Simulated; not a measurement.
# Scatterers in a linear K-P chain

Which defect blocks the current most, and in which spin?

Method: DFT PBE, plane waves, PAW; relaxation of a chain's period, in the first sound run; inputs show where later runs differ.

**1. The structure**

The cell holds 2 atoms: 1 K and 1 P. Its edges and angles: a = 7.500 Å, b = 7.500 Å, c = 6.014 Å, α = 90.0°, β = 90.0°, γ = 90.0°. Vacuum lies along a and b. The structure's axis is c.

Coordinates:

```cif
data_structure
_symmetry_space_group_name_H-M 'P 1'
_symmetry_Int_Tables_number 1
_cell_length_a 7.5000
_cell_length_b 7.5000
_cell_length_c 6.0140
_cell_angle_alpha 90.000
_cell_angle_beta 90.000
_cell_angle_gamma 90.000
_cell_volume 338.29
loop_
_atom_site_label
_atom_site_type_symbol
_atom_site_fract_x
_atom_site_fract_y
_atom_site_fract_z
_atom_site_occupancy
K1 K 0.50000 0.50000 0.00000 1
P2 P 0.50000 0.50000 0.50000 1
```

**2. The relaxed wire**

Band widths follow the bond lengths, so the chain is relaxed first. The atoms and the third cell vector are free; the box across stays fixed as vacuum. Moments are seeded so that a magnetic state can form if it lies lower. A Fermi-Dirac smearing is set since the result may be a metal. The pressure printed is a third of the stress's trace over the whole box, vacuum included; only the stress along the axis is relaxed.

Contents of input.yaml:

```yaml
crystal:
  lattice:
    - [7.5, 0.0, 0.0]
    - [0.0, 7.5, 0.0]
    - [0.0, 0.0, 6.014]
  atoms:
    - { symbol: K, position: [0.5, 0.5, 0.0], spin: 0.5 }
    - { symbol: P, position: [0.5, 0.5, 0.5] }
magnetization:
  spin_polarized: true
kpoints:
  mp_grid: { grid: [1, 1, 14] }
scf:
  occupations: { method: fermi_dirac, width: 0.05 }
hamiltonian:
  xc: pbe
relax:
  cell: { fix: [a, b, alpha, beta, gamma] }
  max_steps: 60
```

The run is started by

```console
> dft run input.yaml --threads 4 --pin off --max-ram 8192MiB --backend cpu --events-out ev --progress --plain --runs-dir out
```

Numbers of over 12 decimals in the logs are rounded to 6 here.

The program printed:

```text
Engine: dft, aarch64-unknown-linux-gnu
Pseudopotentials: kind: paw
Pseudopotential: K, paw, valence charge 9, recommended cutoff 420 eV (normal), K.paw
Pseudopotential: P, paw, valence charge 5, recommended cutoff 420 eV (normal), P.paw
Functional definition: PBE
  parameter kappa = 0.804
  parameter beta = 0.066725
  exchange = pbe_x(kappa = kappa, mu = beta*pi^2/3)
  correlation = pbe_c(beta = beta)
Crystal: 2 atoms, lattice volume = 338.288 Å³
Basis set: ecut = 420 eV, 6605 PW (Γ), exchange–correlation on 108×108×90 points (8 copies of the dense FFT grid, shifted against one another)
Bands: 12, of which v1, the nominal top of the filled ones, is band 7 counted from 1 (6 counted from 0)
Symmetry: 16 space group operations
Space group: P4/mmm (ITA 123), of the structure as read, at distance tolerance 7.0e-5 Å
Magnetic group: BNS 123.339 (UNI 999), of the structure as read, at distance tolerance 7.0e-5 Å
k-points: 8 of 14
Non-local potential: K, projectors of the file, l = 0: 3, l = 1: 2, l = 2: 2
Non-local potential: P, projectors of the file, l = 0: 2, l = 1: 2, l = 2: 2
PAW form: soft (Blöchl's): semilocal exchange-correlation on the pseudo side does not see the compensation charge
PAW one-centre angular grid: K, 110 points (default); XC on 64 Gauss nodes
PAW one-centre angular grid: P, 110 points (default); XC on 64 Gauss nodes
Initial density: superposition of atomic densities (neutral atoms: chi_scale 0, normalization atom)
Starting moments: Σ|m| = 0.5 μB on 1 of 2 sites
Initial wavefunctions: pseudopotential atomic-orbital guess
Functional: x = pbe(κ = 0.804, μ = 0.219515), c = pbe(β = 0.066725)
SCF iter   1: F=—  HF=-2291.321047 eV  |F-HF|=—  |Δ(HF+E_count)|=         —  Δρ=9.85e-3 (↑9.85e-3 ↓9.02e-3)  dr2=2.01e0  dr2_m=1.04e-1  M=0.109 μB ∫|m|=0.123 μB  β_m=0.30  ethr=3.10e-3  ⟨swp⟩=6.6  Hψ=1355  notcnv=0
preconditioner: auto → LDOS  [metal: Δε(μ)=0.010 eV  Ē_g=4.808 eV  σ=0.050 eV  W_gap=0.05  n_scr=26 (ndim 8)  ℏωp=4.0 eV  f_vac=0.482  D(μ)=20.10/eV (n_scr^D=202)]
spin=Collinear: LDOS preconditioning applied to the charge; magnetization (m = ρ↑ − ρ↓) channel mixes plain (no charge-response kernel on spin).
SCF iter   2: F=—  HF=-2291.065476 eV  |F-HF|=—  |Δ(HF+E_count)|=   2.56e-1  Δρ=7.46e-3 (↑7.46e-3 ↓4.48e-3)  dr2=1.11e0  dr2_m=6.26e-2  M=0.353 μB ∫|m|=0.361 μB  β_m=0.30  ethr=3.10e-3  ⟨swp⟩=2.0  Hψ=384  notcnv=0
SCF iter   3: F=—  HF=-2290.919623 eV  |F-HF|=—  |Δ(HF+E_count)|=   1.46e-1  Δρ=9.30e-3 (↑9.30e-3 ↓3.26e-3)  dr2=6.93e-1  dr2_m=1.04e-1  M=0.950 μB ∫|m|=0.953 μB  β_m=0.30  ethr=3.10e-3  ⟨swp⟩=2.6  Hψ=288  notcnv=0
SCF iter   4: F=—  HF=-2290.745036 eV  |F-HF|=—  |Δ(HF+E_count)|=   1.75e-1  Δρ=9.75e-3 (↑9.75e-3 ↓7.74e-3)  dr2=1.39e-1  dr2_m=2.21e-1  M=1.783 μB ∫|m|=1.784 μB  β_m=0.30  ethr=3.10e-3  ⟨swp⟩=2.8  Hψ=357  notcnv=0
SCF iter   5: F=—  HF=-2290.954962 eV  |F-HF|=—  |Δ(HF+E_count)|=   2.10e-1  Δρ=8.01e-3 (↑8.01e-3 ↓6.88e-3)  dr2=8.37e-2  dr2_m=1.57e-1  M=1.994 μB ∫|m|=1.995 μB  β_m=0.30  ethr=9.92e-4  ⟨swp⟩=2.0  Hψ=323  notcnv=0
SCF iter   6: F=—  HF=-2291.189476 eV  |F-HF|=—  |Δ(HF+E_count)|=   2.35e-1  Δρ=5.77e-3 (↑5.77e-3 ↓5.22e-3)  dr2=6.47e-2  dr2_m=8.01e-2  M=1.998 μB ∫|m|=1.999 μB  β_m=0.30  ethr=5.98e-4  ⟨swp⟩=3.9  Hψ=512  notcnv=0
SCF iter   7: F=—  HF=-2291.261077 eV  |F-HF|=—  |Δ(HF+E_count)|=   7.16e-2  Δρ=4.32e-3 (↑4.32e-3 ↓3.63e-3)  dr2=1.27e-2  dr2_m=4.65e-2  M=2.000 μB ∫|m|=2.002 μB  β_m=0.30  ethr=4.62e-4  ⟨swp⟩=3.3  Hψ=377  notcnv=0
SCF iter   8: F=—  HF=-2291.304959 eV  |F-HF|=—  |Δ(HF+E_count)|=   4.39e-2  Δρ=3.03e-3 (↑3.03e-3 ↓2.98e-3)  dr2=5.85e-4  dr2_m=2.79e-2  M=2.000 μB ∫|m|=2.003 μB  β_m=0.30  ethr=9.11e-5  ⟨swp⟩=2.2  Hψ=302  notcnv=0
Mixer restart at iter 8: flushing history
spin-set hold released at iteration 8 (site moments contracting): the magnetisation degrees of freedom join the quasi-Newton model from the next iteration; the mixer history was flushed
SCF iter   9: F=—  HF=-2291.337355 eV  |F-HF|=—  |Δ(HF+E_count)|=   3.24e-2  Δρ=2.58e-3 (↑2.24e-3 ↓2.58e-3)  dr2=2.40e-3  dr2_m=1.76e-2  M=2.000 μB ∫|m|=2.003 μB  β_m=0.65  ethr=4.18e-6  ⟨swp⟩=3.0  Hψ=363  notcnv=0
SCF iter  10: F=—  HF=-2291.391624 eV  |F-HF|=—  |Δ(HF+E_count)|=   5.43e-2  Δρ=1.42e-3 (↑7.13e-4 ↓1.42e-3)  dr2=4.45e-3  dr2_m=3.27e-3  M=2.000 μB ∫|m|=2.009 μB  β_m=0.82  ethr=4.18e-6  ⟨swp⟩=3.5  Hψ=484  notcnv=0
SCF iter  11: F=—  HF=-2291.401857 eV  |F-HF|=—  |Δ(HF+E_count)|=   1.02e-2  Δρ=4.52e-4 (↑1.82e-4 ↓4.52e-4)  dr2=7.49e-4  dr2_m=2.74e-4  M=2.000 μB ∫|m|=2.017 μB  β_m=0.91  ethr=4.18e-6  ⟨swp⟩=3.6  Hψ=550  notcnv=0
SCF iter  12: F=—  HF=-2291.402640 eV  |F-HF|=—  |Δ(HF+E_count)|=   7.83e-4  Δρ=4.76e-5 (↑2.92e-5 ↓4.76e-5)  dr2=1.90e-5  dr2_m=1.97e-6  M=2.000 μB ∫|m|=2.021 μB  β_m=0.89  ethr=4.18e-6  ⟨swp⟩=2.0  Hψ=316  notcnv=0
SCF iter  13: F=—  HF=-2291.402599 eV  |F-HF|=—  |Δ(HF+E_count)|=   4.08e-5  Δρ=7.53e-6 (↑7.53e-6 ↓5.92e-6)  dr2=6.81e-7  dr2_m=2.56e-8  M=2.000 μB ∫|m|=2.021 μB  β_m=0.89  ethr=1.36e-7  ⟨swp⟩=2.2  Hψ=331  notcnv=0
SCF iter  14: F=—  HF=-2291.402599 eV  |F-HF|=—  |Δ(HF+E_count)|=   1.90e-7  Δρ=9.47e-7 (↑9.47e-7 ↓6.52e-7)  dr2=4.80e-9  dr2_m=1.29e-9  M=2.000 μB ∫|m|=2.021 μB  β_m=0.94  ethr=7.14e-10  ⟨swp⟩=3.2  Hψ=725  notcnv=0
SCF iter  15: F=-2291.402599 eV  HF=-2291.402599 eV  |F-HF|=4.80e-10  |Δ(HF+E_count)|=   8.15e-9  Δρ=2.68e-7 (↑1.13e-7 ↓2.68e-7)  dr2=1.63e-10  dr2_m=8.75e-11  M=2.000 μB ∫|m|=2.021 μB  ethr=3.43e-11  ⟨swp⟩=3.4  Hψ=431  notcnv=0
SCF 1 converged in 15 iterations: F = -2291.402599 eV  dr2 = 1.63e-10
  greatest PAW one-centre occupation: 0.988 electrons in one spin orbital (limit 2), on the K atom at site 0 (counted from 0), in its partial waves of l = 0
relax step   1: F+E_penalty+E_count = -2291.40259946 eV  Δ(F+E_penalty+E_count) = +0.000e0 eV  max|allowed force component| = 1.893e-29 eV/Å  Δτ_max = 0.0000 Å  P = +0.477 GPa  Ω = 338.288 Å³  fix = [a, b, alpha, beta, gamma]  reactions: a +0.040, b +0.040 GPa  (15 SCF iters, dr2 threshold 1.00e-7 eV, accepted)
Crystal: 2 atoms, lattice volume = 346.821 Å³
Basis set: ecut = 420 eV, 6757 PW (Γ), exchange–correlation on 108×108×90 points (8 copies of the dense FFT grid, shifted against one another)
Initial density: handed on by an earlier stage of this run
Starting moments: Σ|m| = 0.5 μB on 1 of 2 sites; this step starts from the density that it was given
Initial wavefunctions: those handed on with the density
iter 1 solved again at ethr=1.96e-5 eV; its pass at ethr=3.10e-3 eV (dr2=2.75e-3 eV) is discarded
[...]
Crystal: 2 atoms, lattice volume = 356.602 Å³
Basis set: ecut = 420 eV, 6981 PW (Γ), exchange–correlation on 108×108×90 points (8 copies of the dense FFT grid, shifted against one another)
iter 1 solved again at ethr=2.54e-5 eV; its pass at ethr=3.10e-3 eV (dr2=3.55e-3 eV) is discarded
SCF iter   1: F=—  HF=-2291.482495 eV  |F-HF|=—  |Δ(HF+E_count)|=         —  Δρ=4.96e-4 (↑4.96e-4 ↓3.99e-4)  dr2=3.20e-3  dr2_m=2.82e-4  M=2.000 μB ∫|m|=2.029 μB  β_m=0.30  ethr=2.54e-5  ⟨swp⟩=2.5  Hψ=1615  notcnv=0
preconditioner: auto → Resta (q_TF=auto, 1.591 Å⁻¹)  ε∞=1.7  [insulator: Δε(μ)=0.546 eV  Ē_g=5.279 eV  σ=0.050 eV  W_gap=0.99  n_scr=26 (ndim 8)  ℏωp=4.4 eV  f_vac=0.667  D(μ)=0.07/eV (n_scr^D=0)  ε∞_Penn≈1.7  vacuum switching on, ρ_ref=2.0e-3 e/Å³]
spin=Collinear: Resta preconditioning applied to the charge; magnetization (m = ρ↑ − ρ↓) channel mixes plain (no charge-response kernel on spin).
SCF iter   2: F=—  HF=-2291.482547 eV  |F-HF|=—  |Δ(HF+E_count)|=   5.21e-5  Δρ=3.34e-4 (↑3.34e-4 ↓2.70e-4)  dr2=1.38e-3  dr2_m=1.44e-4  M=2.000 μB ∫|m|=2.029 μB  β_m=0.58  ethr=2.28e-5  ⟨swp⟩=1.9  Hψ=212  notcnv=0
SCF iter   3: F=—  HF=-2291.482922 eV  |F-HF|=—  |Δ(HF+E_count)|=   3.75e-4  Δρ=4.42e-5 (↑4.42e-5 ↓4.16e-5)  dr2=1.82e-5  dr2_m=3.44e-6  M=2.000 μB ∫|m|=2.027 μB  β_m=0.68  ethr=9.83e-6  ⟨swp⟩=2.2  Hψ=308  notcnv=0
SCF iter   4: F=—  HF=-2291.482852 eV  |F-HF|=—  |Δ(HF+E_count)|=   6.94e-5  Δρ=9.84e-6 (↑9.84e-6 ↓9.38e-6)  dr2=1.13e-6  dr2_m=1.46e-7  M=2.000 μB ∫|m|=2.027 μB  β_m=0.79  ethr=1.30e-7  ⟨swp⟩=2.3  Hψ=307  notcnv=0
iter 5 did not close the SCF: its close was put off for a magnetic moment that had not settled (scf_convergence_deferred on its scf_iter line)
SCF iter   5: F=-2291.482853 eV  HF=-2291.482853 eV  |F-HF|=5.47e-9  |Δ(HF+E_count)|=   1.01e-6  Δρ=2.34e-6 (↑2.30e-6 ↓2.34e-6)  dr2=5.21e-8  dr2_m=4.58e-9  M=2.000 μB ∫|m|=2.027 μB  β_m=0.77  ethr=1.43e-9  ⟨swp⟩=5.0  Hψ=608  notcnv=0
SCF iter   6: F=-2291.482853 eV  HF=-2291.482853 eV  |F-HF|=1.56e-9  |Δ(HF+E_count)|=   6.13e-9  Δρ=6.61e-7 (↑6.61e-7 ↓3.48e-7)  dr2=1.61e-9  dr2_m=5.26e-10  M=2.000 μB ∫|m|=2.027 μB  ethr=3.72e-10  ⟨swp⟩=2.0  Hψ=601  notcnv=0
SCF 3 converged in 6 iterations: F = -2291.482853 eV  dr2 = 1.61e-9
relax step   3: F+E_penalty+E_count = -2291.48285343 eV  Δ(F+E_penalty+E_count) = -2.561e-2 eV  max|allowed force component| = 6.705e-30 eV/Å  Δτ_max = 0.0000 Å  P = +0.072 GPa  Ω = 356.602 Å³  energy of the carried Pulay correction = -1.136e-4 eV  fix = [a, b, alpha, beta, gamma]  reactions: a +0.036, b +0.036 GPa  (6 SCF iters, dr2 threshold 2.00e-7 eV, accepted)
[...]
relax step   4: F+E_penalty+E_count = -2291.48410144 eV  Δ(F+E_penalty+E_count) = -1.248e-3 eV  max|allowed force component| = 0.000e0 eV/Å  Δτ_max = 0.0000 Å  P = +0.025 GPa  Ω = 359.417 Å³  energy of the carried Pulay correction = -1.304e-4 eV  fix = [a, b, alpha, beta, gamma]  reactions: a +0.036, b +0.036 GPa  (5 SCF iters, dr2 threshold 5.14e-8 eV, accepted)
Initial wavefunctions: pseudopotential atomic-orbital guess (no wavefunctions were taken with the density)
iter 1 solved again at ethr=2.43e-7 eV; its pass at ethr=3.10e-3 eV (dr2=3.40e-5 eV) is discarded
SCF iter   1: F=—  HF=-2291.484552 eV  |F-HF|=—  |Δ(HF+E_count)|=         —  Δρ=1.18e-5 (↑1.18e-5 ↓9.83e-6)  dr2=1.59e-7  dr2_m=1.47e-8  M=2.000 μB ∫|m|=2.027 μB  β_m=0.30  ethr=2.43e-7  ⟨swp⟩=4.1  Hψ=1985  notcnv=0
preconditioner: auto → Resta (q_TF=auto, 1.588 Å⁻¹)  ε∞=2.0  [insulator: Δε(μ)=0.613 eV  Ē_g=3.951 eV  σ=0.050 eV  W_gap=0.99  n_scr=26 (ndim 8)  ℏωp=3.9 eV  f_vac=0.662  D(μ)=0.04/eV (n_scr^D=0)  ε∞_Penn≈2.0  vacuum switching on, ρ_ref=1.1e-3 e/Å³]
spin=Collinear: Resta preconditioning applied to the charge; magnetization (m = ρ↑ − ρ↓) channel mixes plain (no charge-response kernel on spin).
SCF iter   2: F=—  HF=-2291.484464 eV  |F-HF|=—  |Δ(HF+E_count)|=   8.74e-5  Δρ=8.38e-6 (↑8.38e-6 ↓6.98e-6)  dr2=7.90e-8  dr2_m=7.30e-9  M=2.000 μB ∫|m|=2.027 μB  β_m=0.65  ethr=1.14e-9  ⟨swp⟩=2.4  Hψ=300  notcnv=0
SCF iter   3: F=—  HF=-2291.484478 eV  |F-HF|=—  |Δ(HF+E_count)|=   1.33e-5  Δρ=4.02e-7 (↑4.02e-7 ↓2.36e-7)  dr2=1.10e-9  dr2_m=6.96e-11  M=2.000 μB ∫|m|=2.027 μB  β_m=0.58  ethr=5.64e-10  ⟨swp⟩=2.4  Hψ=306  notcnv=0
SCF iter   4: F=—  HF=-2291.484477 eV  |F-HF|=—  |Δ(HF+E_count)|=   6.94e-7  Δρ=1.59e-7 (↑1.59e-7 ↓1.18e-7)  dr2=1.10e-10  dr2_m=1.82e-11  M=2.000 μB ∫|m|=2.027 μB  β_m=0.66  ethr=7.82e-12  ⟨swp⟩=3.1  Hψ=361  notcnv=0
SCF iter   5: F=—  HF=-2291.484477 eV  |F-HF|=—  |Δ(HF+E_count)|=   4.39e-9  Δρ=6.93e-8 (↑6.93e-8 ↓4.92e-8)  dr2=2.07e-11  dr2_m=3.93e-12  M=2.000 μB ∫|m|=2.027 μB  β_m=0.83  ethr=1.00e-12  ⟨swp⟩=7.0  Hψ=756  notcnv=0
SCF iter   6: F=-2291.484477 eV  HF=-2291.484477 eV  |F-HF|=2.46e-11  |Δ(HF+E_count)|=  2.79e-10  Δρ=1.07e-8 (↑1.07e-8 ↓4.21e-9)  dr2=7.78e-13  dr2_m=1.02e-13  M=2.000 μB ∫|m|=2.027 μB  ethr=1.00e-12  ⟨swp⟩=6.4  Hψ=693  notcnv=0
SCF 5 converged in 6 iterations: F = -2291.484477 eV  dr2 = 7.78e-13
relax step   5: F+E_penalty+E_count = -2291.48447708 eV  Δ(F+E_penalty+E_count) = -3.756e-4 eV  max|allowed force component| = 3.155e-30 eV/Å  Δτ_max = 0.0000 Å  P = +0.027 GPa  Ω = 359.417 Å³  fix = [a, b, alpha, beta, gamma]  reactions: a +0.037, b +0.037 GPa  stress off target by 7.29e-3 GPa on what of the cell is left free  SCF on the basis re-selected at this cell (its energy is not comparable with the rows above)  (6 SCF iters)
basis re-selected at this cell: Δ(F+E_penalty+E_count) = -3.756e-4 eV, ΔP = +0.002 GPa vs the last step (what re-selecting the basis moved, of the pressure what is left beyond the Pulay correction that the steps carried, after the strain that the cell walked since its last selection, with what the two solves' SCF thresholds leave and, on support functions, any second-order correction that the steps lacked; it is no m [...]
SCF converged after 6 iterations
Magnetization: 2.0000 μB (8.0000 up, 6.0000 down)
Absolute magnetization: 2.0282 μB (∫|ρ↑−ρ↓|, with the PAW one-centre terms)
Spin contamination: 0.0062 ħ² per cell (⟨S²⟩ above its minimum at these occupations)
Per-site moments (μB) at R_I (Å): [(0.000773104, 1.317861), (1.331921, 1.317861)]
Free energy (F): -2291.484477 eV
Harris-Foulkes:  -2291.484477 eV  (|F-HF|=2.46e-11)
Internal energy: -2291.483751 eV  (E = F + TS)
E sigma→0 (E₀):  -2291.484114 eV
Entropy (-TS):   -0.000726 eV (-0.363 meV/atom)
Fermi energy:    -1.707488 eV
--- Per-component energies (eV) ---
  E_band       = -197.635564
  E_kinetic    = 320.930505
  E_local      = -1364.967163  (includes V_loc(G=0)·N_el)
  E_nonlocal   = 46.779839
  E_hartree    = 529.083884
  E_xc         = -194.211603
  E_vxc        = -222.220209  (∫ρ·V_xc dr)
  E_paw        = -1351.055065  (= ΣΔE_a)
  E_vpaw       = -36.326317  (= ΣTr[D̂ρ^β])
  E_aug_tail   = -0.000000  (compensation charges beyond the density's cutoff)
  E_ewald      = -278.044150
  E_smearing   = -0.000726  (= −TS)
  E_closure    = 0.000000  (closes the sum)
  Σ components = -2291.484477   (vs F -2291.484477, Δ=0.00e0)
--- Forces (eV/Å), atoms counted from 1 ---
  atom   1  K     -0.00000000    -0.00000000     0.00000000
  atom   2  P      0.00000000     0.00000000     0.00000000
  max |Σ_I F_I| component: 6.31e-30 eV/Å
--- Stress (GPa, compression-positive) ---
        0.036686       0.000000       0.000000
        0.000000       0.036686       0.000000
        0.000000       0.000000       0.007293
  P = ⅓ Tr σ = 0.0269 GPa (0.269 kbar)
--- Relaxed structure (4 steps of the walk, 4 accepted, 1 SCFs on fresh bases) ---
  F+E_penalty+E_count = -2291.48447708 eV   max|allowed force component| = 3.155e-30 eV/Å   (the final SCF, on the basis selected at the relaxed cell)
  cell:  # Å, volume = 359.4166 Å³
    - [7.5, 0.0, 0.0]
    - [0.0, 7.5, 0.0]
    - [0.0, 0.0, 6.389628]
  atoms:
    - { symbol: K, position: [0.5, 0.5, 0.0] }
    - { symbol: P, position: [0.5, 0.5, 0.500000] }
```

It took 6.7 s on 4 threads of Arm Neoverse V1, shared host; peak memory 0.55 GiB; 24 s of CPU time.

Step by step:

```csv
step,energy less that of the first step (eV),largest force component (eV/Å),pressure (GPa),volume (Å³)
1,0.0000,0.0000,0.48,338.29
2,-0.0546,0.0000,0.27,346.82
3,-0.0803,0.0000,0.07,356.60
4,-0.0815,0.0000,0.02,359.42
5*,-0.0819,0.0000,0.03,359.42
```

Relaxation steps marked * repeat the geometry before them on a plane-wave basis chosen anew for their cell, so energy and pressure can jump there.

The run keeps the 16 symmetry operations that it works with, so distortions that break them were not tested.

```csv
cell as run,before,after,change
c (Å),6.014,6.390,+6.2 %
```

Final coordinates:

```xyz
2
Lattice="7.5000 0.0000 0.0000 0.0000 7.5000 0.0000 0.0000 0.0000 6.3896" Properties=species:S:1:pos:R:3
K     3.7500    3.7500    0.0000
P     3.7500    3.7500    3.1948
```

This step gave:

- energy at zero smearing: -2291.4841 eV
- total moment: 2.000 μB
- absolute moment: 2.028 μB
- cell length along the wire: 6.390 Å

Site moment by atom:

```csv
atom,site moment (μB)
K1,0.00
P2,1.33
```

The cell's length comes to 6.390 Å with an absolute moment of 2.03 μB a cell.

(Continued in part 2 of 3.)

[Logs are printed without paths, hosts, clocks, repeated set-up lines and the standing remarks that a program may print on its own settings, such as how far it seeks lower states.]

[Hosts, paths, dates, database ids (printed as entryN), source tags and the programs' standing remarks are cut or masked in the printed files.]
